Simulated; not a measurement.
# Si on Pb(110): change of the work function, part 2 of 5

Wanted: Δφ(θ) for Si/Pb(110), starting from the longbridge site.

Plane-wave DFT, PBE, built-in PAW (the session's first sound run).

So far, work function, upper face (eV): step 2 (the clean slab) 3.70.

### Step 3. Adsorbate added, k-mesh 2×3×1, coverage 0.111 ML

System of this step: Si/Pb(110). The cell holds 46 atoms: 45 Pb and 1 Si. Cell: a = 14.850 Å, b = 10.501 Å, c = 26.013 Å, α = 90.0°, β = 90.0°, γ = 90.0°. Vacuum lies along c.

The clean slab as it ended is repeated in the plane and the adsorbate is set on one face; the cell's size fixes the coverage, and the k-mesh shrinks with it to keep the sampling density about even. Adsorbate and upper layers relax, since the dipole depends on the height.

input.yaml reads:

```yaml
crystal:
  lattice:
    - [14.85, 0.0, 0.0]
    - [0.0, 10.5005357007, 0.0]
    - [0.0, 0.0, 26.0131110766]
  atoms:
    - { symbol: Pb, position: [0.0, 0.0, 0.3459793784] }
    - { symbol: Pb, position: [0.1666666667, 0.1666666667, 0.4132565787] }
    - { symbol: Pb, position: [0.0, 0.0, 0.480711242] }
    - { symbol: Pb, position: [0.1666666667, 0.1666666667, 0.5528132275] }
    - { symbol: Pb, position: [0.0, 0.0, 0.6126836463] }
    - { symbol: Pb, position: [0.0, 0.3333333333, 0.3459793784] }
    - { symbol: Pb, position: [0.1666666667, 0.5, 0.4132565787] }
    - { symbol: Pb, position: [0.0, 0.3333333333, 0.480711242] }
    - { symbol: Pb, position: [0.1666666667, 0.5, 0.5528132275] }
    - { symbol: Pb, position: [0.0, 0.3333333333, 0.6126836463] }
    - { symbol: Pb, position: [0.0, 0.6666666667, 0.3459793784] }
    - { symbol: Pb, position: [0.1666666667, 0.8333333333, 0.4132565787] }
    - { symbol: Pb, position: [0.0, 0.6666666667, 0.480711242] }
    - { symbol: Pb, position: [0.1666666667, 0.8333333333, 0.5528132275] }
    - { symbol: Pb, position: [0.0, 0.6666666667, 0.6126836463] }
    - { symbol: Pb, position: [0.3333333333, 0.0, 0.3459793784] }
    - { symbol: Pb, position: [0.5, 0.1666666667, 0.4132565787] }
    - { symbol: Pb, position: [0.3333333333, 0.0, 0.480711242] }
    - { symbol: Pb, position: [0.5, 0.1666666667, 0.5528132275] }
    - { symbol: Pb, position: [0.3333333333, 0.0, 0.6126836463] }
    - { symbol: Pb, position: [0.3333333333, 0.3333333333, 0.3459793784] }
    - { symbol: Pb, position: [0.5, 0.5, 0.4132565787] }
    - { symbol: Pb, position: [0.3333333333, 0.3333333333, 0.480711242] }
    - { symbol: Pb, position: [0.5, 0.5, 0.5528132275] }
    - { symbol: Pb, position: [0.3333333333, 0.3333333333, 0.6126836463] }
    - { symbol: Pb, position: [0.3333333333, 0.6666666667, 0.3459793784] }
    - { symbol: Pb, position: [0.5, 0.8333333333, 0.4132565787] }
    - { symbol: Pb, position: [0.3333333333, 0.6666666667, 0.480711242] }
    - { symbol: Pb, position: [0.5, 0.8333333333, 0.5528132275] }
    - { symbol: Pb, position: [0.3333333333, 0.6666666667, 0.6126836463] }
    - { symbol: Pb, position: [0.6666666667, 0.0, 0.3459793784] }
    - { symbol: Pb, position: [0.8333333333, 0.1666666667, 0.4132565787] }
    - { symbol: Pb, position: [0.6666666667, 0.0, 0.480711242] }
    - { symbol: Pb, position: [0.8333333333, 0.1666666667, 0.5528132275] }
    - { symbol: Pb, position: [0.6666666667, 0.0, 0.6126836463] }
    - { symbol: Pb, position: [0.6666666667, 0.3333333333, 0.3459793784] }
    - { symbol: Pb, position: [0.8333333333, 0.5, 0.4132565787] }
    - { symbol: Pb, position: [0.6666666667, 0.3333333333, 0.480711242] }
    - { symbol: Pb, position: [0.8333333333, 0.5, 0.5528132275] }
    - { symbol: Pb, position: [0.6666666667, 0.3333333333, 0.6126836463] }
    - { symbol: Pb, position: [0.6666666667, 0.6666666667, 0.3459793784] }
    - { symbol: Pb, position: [0.8333333333, 0.8333333333, 0.4132565787] }
    - { symbol: Pb, position: [0.6666666667, 0.6666666667, 0.480711242] }
    - { symbol: Pb, position: [0.8333333333, 0.8333333333, 0.5528132275] }
    - { symbol: Pb, position: [0.6666666667, 0.6666666667, 0.6126836463] }
    - { symbol: Si, position: [0.1666666667, 0.0, 0.6540206216] }
kpoints:
  mp_grid: { grid: [2, 3, 1] }
hamiltonian:
  xc: pbe
scf:
  occupations: { method: fermi_dirac, width: 0.1 }
  convergence: { dr2_threshold: 1.0e-08 }
efield:
  axis: 3
  dipole_correction: true
  ramp_position: 0.97
  ramp_width: 0.06
relax:
  f_tol: 0.02
  max_steps: 60
  constraints:
    - { sites: [0, 1, 5, 6, 10, 11, 15, 16, 20, 21, 25, 26, 30, 31, 35, 36, 40, 41] }
output:
  bader: true
  write_potential: true
  write_density: true
  volumetric_format: npy
```

The run is started by

```console
dft run input.yaml --threads 4 --pin off --max-ram 12288MiB --backend cpu --events-out ev --progress --plain --runs-dir out
```

Numbers of over 12 decimals in the logs are rounded to 6 here.

Output:

```text
[...]
Crystal: 46 atoms, lattice volume = 4056.301 Å³
Basis set: ecut = 420 eV, 79229 PW (Γ), exchange–correlation on 200×144×360 points (8 copies of the dense FFT grid, shifted against one another)
Bands: 381, of which v1, the nominal top of the filled ones, is band 317 counted from 1 (316 counted from 0)
Symmetry: 4 space group operations
[...]
k-points: 4 of 6
[...]
SCF iter   1: F=—  HF=-536416.289552 eV  |F-HF|=—  |Δ(HF+E_count)|=         —  Δρ=9.31e-4  dr2=1.66e-1  ethr=1.77e-3  p=-0.149 e·Å  D=-6.64e-3 V/Å  ΔV_dip=0.17 eV  dr2_dipole=3.16e-4  V_vac-E_F(+/−)=3.75/3.57 eV  ⟨swp⟩=7.2  Hψ=6112  notcnv=0  defer=10
[...]
SCF iter   9: F=-536416.300365 eV  HF=-536416.300365 eV  |F-HF|=2.68e-9  |Δ(HF+E_count)|=   3.00e-8  Δρ=1.37e-7  dr2=1.23e-9  ethr=1.58e-12  p=-0.162 e·Å  D=-7.25e-3 V/Å  ΔV_dip=0.19 eV  dr2_dipole=7.13e-12  V_vac-E_F(+/−)=3.84/3.65 eV  ⟨swp⟩=9.8  Hψ=9699  notcnv=0
SCF 1 converged in 9 iterations: F = -536416.300365 eV  dr2 = 1.23e-9
[...]
relax step   1: F+E_penalty+E_count = -536416.30036462 eV  Δ(F+E_penalty+E_count) = +0.000e0 eV  max|allowed force component| = 3.050e-1 eV/Å  Δτ_max = 0.0000 Å  (9 SCF iters, accepted)
[...]
SCF iter   8: F=-536416.440669 eV  HF=-536416.440669 eV  |F-HF|=1.00e-8  |Δ(HF+E_count)|=   5.54e-8  Δρ=2.03e-7  dr2=2.68e-9  ethr=1.58e-12  p=-0.161 e·Å  D=-7.17e-3 V/Å  ΔV_dip=0.19 eV  dr2_dipole=6.96e-12  V_vac-E_F(+/−)=3.84/3.65 eV  ⟨swp⟩=10.8  Hψ=10255  notcnv=0
SCF 2 converged in 8 iterations: F = -536416.440669 eV  dr2 = 2.68e-9
[...]
relax step   2: F+E_penalty+E_count = -536416.44066934 eV  Δ(F+E_penalty+E_count) = -1.403e-1 eV  max|allowed force component| = 1.992e-1 eV/Å  Δτ_max = 0.1811 Å  (8 SCF iters, accepted)
SCF iter   1: F=—  HF=-536416.475686 eV  |F-HF|=—  |Δ(HF+E_count)|=         —  Δρ=4.85e-4  dr2=3.34e-2  ethr=2.59e-5  p=-0.161 e·Å  D=-7.17e-3 V/Å  ΔV_dip=0.19 eV  dr2_dipole=7.50e-4  V_vac-E_F(+/−)=3.84/3.65 eV  ⟨swp⟩=6.8  Hψ=4535  notcnv=0  defer=38
[...]
SCF iter   8: F=-536416.470423 eV  HF=-536416.470423 eV  |F-HF|=5.36e-9  |Δ(HF+E_count)|=   2.00e-8  Δρ=1.35e-7  dr2=1.30e-9  ethr=1.58e-12  p=-0.160 e·Å  D=-7.15e-3 V/Å  ΔV_dip=0.19 eV  dr2_dipole=3.56e-11  V_vac-E_F(+/−)=3.84/3.65 eV  ⟨swp⟩=9.2  Hψ=9585  notcnv=0
SCF 3 converged in 8 iterations: F = -536416.470423 eV  dr2 = 1.30e-9
relax step   3: F+E_penalty+E_count = -536416.47042333 eV  Δ(F+E_penalty+E_count) = -2.975e-2 eV  max|allowed force component| = 4.049e-2 eV/Å  Δτ_max = 0.0906 Å  (8 SCF iters, accepted)
[...]
relax step   4: F+E_penalty+E_count = -536416.47396522 eV  Δ(F+E_penalty+E_count) = -3.542e-3 eV  max|allowed force component| = 2.405e-2 eV/Å  Δτ_max = 0.0339 Å  (7 SCF iters, accepted)
SCF iter   1: F=—  HF=-536416.476039 eV  |F-HF|=—  |Δ(HF+E_count)|=         —  Δρ=1.69e-4  dr2=2.31e-3  ethr=3.60e-6  p=-0.162 e·Å  D=-7.22e-3 V/Å  ΔV_dip=0.19 eV  dr2_dipole=6.32e-6  V_vac-E_F(+/−)=3.84/3.65 eV  ⟨swp⟩=5.2  Hψ=3864  notcnv=0  defer=34
[...]
SCF iter   7: F=-536416.475015 eV  HF=-536416.475015 eV  |F-HF|=4.31e-9  |Δ(HF+E_count)|=   2.46e-8  Δρ=1.98e-7  dr2=2.94e-9  ethr=1.58e-12  p=-0.163 e·Å  D=-7.28e-3 V/Å  ΔV_dip=0.19 eV  dr2_dipole=1.27e-11  V_vac-E_F(+/−)=3.84/3.65 eV  ⟨swp⟩=10.0  Hψ=11188  notcnv=0
SCF 5 converged in 7 iterations: F = -536416.475015 eV  dr2 = 2.94e-9
relax step   5: F+E_penalty+E_count = -536416.47501521 eV  Δ(F+E_penalty+E_count) = -1.050e-3 eV  max|allowed force component| = 6.175e-3 eV/Å  Δτ_max = 0.0282 Å  (7 SCF iters, accepted)
NSCF: frozen V_eff on 4 k-points
[...]
SCF converged after 7 iterations
Free energy (F): -536416.475015 eV
[...]
Internal energy: -536415.501726 eV  (E = F + TS)
E sigma→0 (E₀):  -536415.988371 eV
Entropy (-TS):   -0.973289 eV (-21.158 meV/atom)
Fermi energy:    1.261882 eV
Dipole field:    D = -0.007281 V/Å  (p = -0.163220 e·Å, saw-weighted, corrected)
Work function:   Φ+ = 3.8412 eV   Φ− = 3.6518 eV
[...]
--- Forces (eV/Å), atoms counted from 1 ---
  atom   1  Pb     0.03938250     0.00000000     0.28939537
  atom   2  Pb     0.00000000    -0.02716901    -0.22938905
  atom   3  Pb     0.00031614     0.00000000    -0.00036390
  atom   4  Pb    -0.00000000     0.00583058     0.00164183
  atom   5  Pb    -0.00194050     0.00000000    -0.00152488
  atom   6  Pb     0.01487297     0.05963312     0.20037066
  atom   7  Pb     0.00000000     0.00000000    -0.28418111
  atom   8  Pb     0.00063414    -0.00070752     0.00040595
  atom   9  Pb     0.00000000     0.00000000     0.00063267
  atom  10  Pb     0.00186472     0.00050636    -0.00206455
  atom  11  Pb     0.01487297    -0.05963312     0.20037066
  atom  12  Pb     0.00000000     0.02716901    -0.22938905
  atom  13  Pb     0.00063414     0.00070752     0.00040595
  atom  14  Pb    -0.00000000    -0.00583058     0.00164183
  atom  15  Pb     0.00186472    -0.00050636    -0.00206455
  atom  16  Pb    -0.03938250     0.00000000     0.28939537
  atom  17  Pb    -0.03469986     0.01312251    -0.20454394
  atom  18  Pb    -0.00031614     0.00000000    -0.00036390
  atom  19  Pb     0.00031503     0.00021914    -0.00018033
  atom  20  Pb     0.00194050     0.00000000    -0.00152488
  atom  21  Pb    -0.01487297     0.05963312     0.20037066
  atom  22  Pb    -0.08609949     0.00000000    -0.23486146
  atom  23  Pb    -0.00063414    -0.00070752     0.00040595
  atom  24  Pb    -0.00130234     0.00000000     0.00118960
  atom  25  Pb    -0.00186472     0.00050636    -0.00206455
  atom  26  Pb    -0.01487297    -0.05963312     0.20037066
  atom  27  Pb    -0.03469986    -0.01312251    -0.20454394
  atom  28  Pb    -0.00063414     0.00070752     0.00040595
  atom  29  Pb     0.00031503    -0.00021914    -0.00018033
  atom  30  Pb    -0.00186472    -0.00050636    -0.00206455
  atom  31  Pb     0.00000000     0.00000000     0.21299393
  atom  32  Pb     0.03469986     0.01312251    -0.20454394
  atom  33  Pb     0.00000000     0.00000000    -0.00125003
  atom  34  Pb    -0.00031503     0.00021914    -0.00018033
  atom  35  Pb     0.00000000     0.00000000     0.00114460
  atom  36  Pb     0.00000000    -0.01991820     0.21701493
  atom  37  Pb     0.08609949     0.00000000    -0.23486146
  atom  38  Pb     0.00000000     0.00074388    -0.00077999
  atom  39  Pb     0.00130234     0.00000000     0.00118960
  atom  40  Pb     0.00000000    -0.00196095     0.00194771
  atom  41  Pb     0.00000000     0.01991820     0.21701493
  atom  42  Pb     0.03469986    -0.01312251    -0.20454394
  atom  43  Pb     0.00000000    -0.00074388    -0.00077999
  atom  44  Pb    -0.00031503    -0.00021914    -0.00018033
  atom  45  Pb     0.00000000     0.00196095     0.00194771
  atom  46  Si     0.00000000     0.00000000     0.00617478
  max |Σ_I F_I| component: 6.28e-6 eV/Å
--- Band table (eV) ---
  k-point 0: bands = [... 313 lower, 0.7049, 0.7159, 0.9606, 1.1263, 1.1589, 1.2050, 1.2458, 1.2700, ... 60 higher]
  k-point 1: bands = [... 313 lower, 1.1038, 1.1047, 1.2392, 1.3439, 1.4110, 1.4227, 1.5579, 1.6799, ... 60 higher]
  k-point 2: bands = [... 313 lower, 1.1524, 1.1947, 1.2004, 1.2319, 1.2543, 1.2587, 1.2635, 1.3271, ... 60 higher]
  k-point 3: bands = [... 313 lower, 1.0129, 1.1436, 1.2778, 1.2966, 1.3282, 1.4227, 1.5897, 1.6535, ... 60 higher]
--- Relaxed structure (5 steps of the walk, 5 accepted, 0 SCFs on fresh bases) ---
  F+E_penalty+E_count = -536416.47501521 eV   max|allowed force component| = 6.175e-3 eV/Å
  atoms:
    - { symbol: Pb, position: [1.666665959832375e-11, 0.0, 0.345979] }
    - { symbol: Pb, position: [0.166667, 0.1666666667, 0.413257] }
    - { symbol: Pb, position: [0.00476049, 0.0, 0.481105] }
    - { symbol: Pb, position: [0.166667, 0.164908, 0.561154] }
    - { symbol: Pb, position: [-0.00847576, 0.0, 0.624034] }
    - { symbol: Pb, position: [1.666665959832375e-11, 0.3333333333, 0.345979] }
    - { symbol: Pb, position: [0.166667, 0.5, 0.413257] }
    - { symbol: Pb, position: [0.00102724, 0.332346, 0.480320] }
    - { symbol: Pb, position: [0.166667, 0.5, 0.554373] }
    - { symbol: Pb, position: [-0.00220328, 0.336536, 0.613878] }
    - { symbol: Pb, position: [1.666665959832375e-11, 0.6666666667, 0.345979] }
    - { symbol: Pb, position: [0.166667, 0.8333333333, 0.413257] }
    - { symbol: Pb, position: [0.00102724, 0.667654, 0.480320] }
    - { symbol: Pb, position: [0.166667, 0.835092, 0.561154] }
    - { symbol: Pb, position: [-0.00220328, 0.663464, 0.613878] }
    - { symbol: Pb, position: [0.333333, 0.0, 0.345979] }
    - { symbol: Pb, position: [0.500000, 0.1666666667, 0.413257] }
    - { symbol: Pb, position: [0.328573, 0.0, 0.481105] }
    - { symbol: Pb, position: [0.500825, 0.169477, 0.550637] }
    - { symbol: Pb, position: [0.341809, 0.0, 0.624034] }
    - { symbol: Pb, position: [0.333333, 0.3333333333, 0.345979] }
    - { symbol: Pb, position: [0.500000, 0.5, 0.413257] }
    - { symbol: Pb, position: [0.332306, 0.332346, 0.480320] }
    - { symbol: Pb, position: [0.499697, 0.5, 0.550381] }
    - { symbol: Pb, position: [0.335537, 0.336536, 0.613878] }
    - { symbol: Pb, position: [0.333333, 0.6666666667, 0.345979] }
    - { symbol: Pb, position: [0.500000, 0.8333333333, 0.413257] }
    - { symbol: Pb, position: [0.332306, 0.667654, 0.480320] }
    - { symbol: Pb, position: [0.500825, 0.830523, 0.550637] }
    - { symbol: Pb, position: [0.335537, 0.663464, 0.613878] }
    - { symbol: Pb, position: [0.666667, 0.0, 0.345979] }
    - { symbol: Pb, position: [0.833333, 0.1666666667, 0.413257] }
    - { symbol: Pb, position: [0.666667, 0.0, 0.478791] }
    - { symbol: Pb, position: [0.832509, 0.169477, 0.550637] }
    - { symbol: Pb, position: [0.666667, 0.0, 0.609897] }
    - { symbol: Pb, position: [0.666667, 0.3333333333, 0.345979] }
    - { symbol: Pb, position: [0.833333, 0.5, 0.413257] }
    - { symbol: Pb, position: [0.666667, 0.333431, 0.480391] }
    - { symbol: Pb, position: [0.833636, 0.5, 0.550381] }
    - { symbol: Pb, position: [0.666667, 0.333644, 0.611266] }
    - { symbol: Pb, position: [0.666667, 0.6666666667, 0.345979] }
    - { symbol: Pb, position: [0.833333, 0.8333333333, 0.413257] }
    - { symbol: Pb, position: [0.666667, 0.666569, 0.480391] }
    - { symbol: Pb, position: [0.832509, 0.830523, 0.550637] }
    - { symbol: Pb, position: [0.666667, 0.666356, 0.611266] }
    - { symbol: Si, position: [0.166667, 0.0, 0.656090] }
--- Bader charges: 46 sites ---
  site symbol  charge [e]  shift [e]
     0     Pb      0.0313     0.0000
     1     Pb     -0.0503     0.0000
     2     Pb      0.0344     0.0000
     3     Pb      0.0122     0.0000
     4     Pb      0.0872     0.0005
     5     Pb      0.0329     0.0000
     6     Pb     -0.0472     0.0000
     7     Pb      0.0164     0.0000
     8     Pb     -0.0154     0.0000
     9     Pb      0.0327     0.0000
    10     Pb      0.0329     0.0000
    11     Pb     -0.0503     0.0000
    12     Pb      0.0164     0.0000
    13     Pb      0.0122     0.0000
    14     Pb      0.0327     0.0000
    15     Pb      0.0313     0.0000
    16     Pb     -0.0391     0.0000
    17     Pb      0.0344     0.0000
    18     Pb     -0.0071     0.0000
    19     Pb      0.0872     0.0005
    20     Pb      0.0329     0.0000
    21     Pb     -0.0451     0.0000
    22     Pb      0.0164     0.0000
    23     Pb     -0.0322     0.0000
    24     Pb      0.0327     0.0000
    25     Pb      0.0329     0.0000
    26     Pb     -0.0391     0.0000
    27     Pb      0.0164     0.0000
    28     Pb     -0.0071     0.0000
    29     Pb      0.0327     0.0000
    30     Pb      0.0273     0.0000
    31     Pb     -0.0391     0.0000
    32     Pb     -0.0007     0.0000
    33     Pb     -0.0071     0.0000
    34     Pb      0.0151     0.0000
    35     Pb      0.0413     0.0000
    36     Pb     -0.0451     0.0000
    37     Pb     -0.0047     0.0000
    38     Pb     -0.0322     0.0000
    39     Pb      0.0211     0.0000
    40     Pb      0.0413     0.0000
    41     Pb     -0.0391     0.0000
    42     Pb     -0.0048     0.0000
    43     Pb     -0.0071     0.0000
    44     Pb      0.0211     0.0000
    45     Si     -0.3125     0.0009
  estimated error of the sums over rays = 5.8e-4 e
```

The job ended after 26 min (4 threads of Arm Neoverse V1, shared host; peak memory 8.7 GiB).

Step by step:

| step | energy less that of the first step (eV) | largest force component (eV/Å) |
| --- | --- | --- |
| 1 | 0.0000 | 0.3050 |
| 2 | -0.1403 | 0.1992 |
| 3 | -0.1701 | 0.0405 |
| 4 | -0.1736 | 0.0240 |
| 5 | -0.1746 | 0.0062 |

The run keeps the 4 symmetry operations that it works with, so distortions that break them were not tested.

The atoms that moved most (Å):

| atom | dx | dy | dz | length |
| --- | --- | --- | --- | --- |
| Pb5 | -0.126 | 0.000 | 0.295 | 0.321 |
| Pb20 | 0.126 | 0.000 | 0.295 | 0.321 |
| Pb4 | 0.000 | -0.018 | 0.217 | 0.218 |
| Pb14 | 0.000 | 0.018 | 0.217 | 0.218 |
| Pb35 | 0.000 | 0.000 | -0.073 | 0.073 |
| Pb18 | -0.071 | 0.000 | 0.010 | 0.071 |
| Pb3 | 0.071 | 0.000 | 0.010 | 0.071 |
| Pb34 | -0.012 | 0.030 | -0.057 | 0.065 |

This step gave:

| Item | Value |
| --- | --- |
| energy at zero smearing | -536415.9884 eV |
| work function, upper face | 3.841 eV |
| work function, lower face | 3.652 eV |
| dipole along the normal | -0.1632 e·Å |
| step between the vacuum levels | 0.1894 eV |

Running mean over 1.75 Å of the planar mean; the ramp of the sawtooth is left out. The electron's electrostatic potential energy less the Fermi level by z:

| z (Å) | electron's electrostatic potential energy less the Fermi level (eV) |
| --- | --- |
| 3.5 | 3.65 |
| 4.0 | 3.65 |
| 4.5 | 3.65 |
| 5.0 | 3.65 |
| 5.5 | 3.64 |
| 6.0 | 3.61 |
| 6.5 | 3.52 |
| 7.0 | 3.20 |
| 7.5 | 2.07 |
| 8.0 | -0.324 |
| 8.5 | -2.93 |
| 9.0 | -4.78 |
| 9.5 | -5.33 |
| 10.0 | -5.45 |
| 10.5 | -5.46 |
| 11.0 | -5.49 |
| 11.5 | -5.52 |
| 12.0 | -5.51 |
| 12.5 | -5.33 |
| 13.0 | -4.89 |
| 13.5 | -4.75 |
| 14.0 | -4.97 |
| 14.5 | -5.76 |
| 15.0 | -6.17 |
| 15.5 | -6.09 |
| 16.0 | -5.31 |
| 16.5 | -3.43 |
| 17.0 | -0.870 |
| 17.5 | 1.59 |
| 18.0 | 3.00 |
| 18.5 | 3.56 |
| 19.0 | 3.75 |
| 19.5 | 3.82 |
| 20.0 | 3.83 |
| 20.5 | 3.84 |
| 21.0 | 3.84 |
| 21.5 | 3.84 |
| 22.0 | 3.84 |
| 22.5 | 3.84 |

The relaxation took 5 steps and lowered the energy by 0.17 eV; the largest force on the free atoms ends at 0.0062 eV/Å.

The covered face has 3.84 eV, +0.14 eV against the clean one; the bare back face has moved by -0.02 eV, a measure of how thin the slab is.

(Part 2 of 5 ends here.)

[Logs are printed without paths, hosts, clocks, repeated set-up lines and the standing remarks that a program may print on its own settings, such as how far it seeks lower states.]

[Hosts, paths, dates, database ids (printed as entryN), source tags and the programs' standing remarks are cut or masked in the printed files.]

[Maps of the electrostatic potential energy from the program leave out the sawtooth potential of an applied field or a dipole correction, so their vacuum need not be flat; planar profiles and work functions include it.]
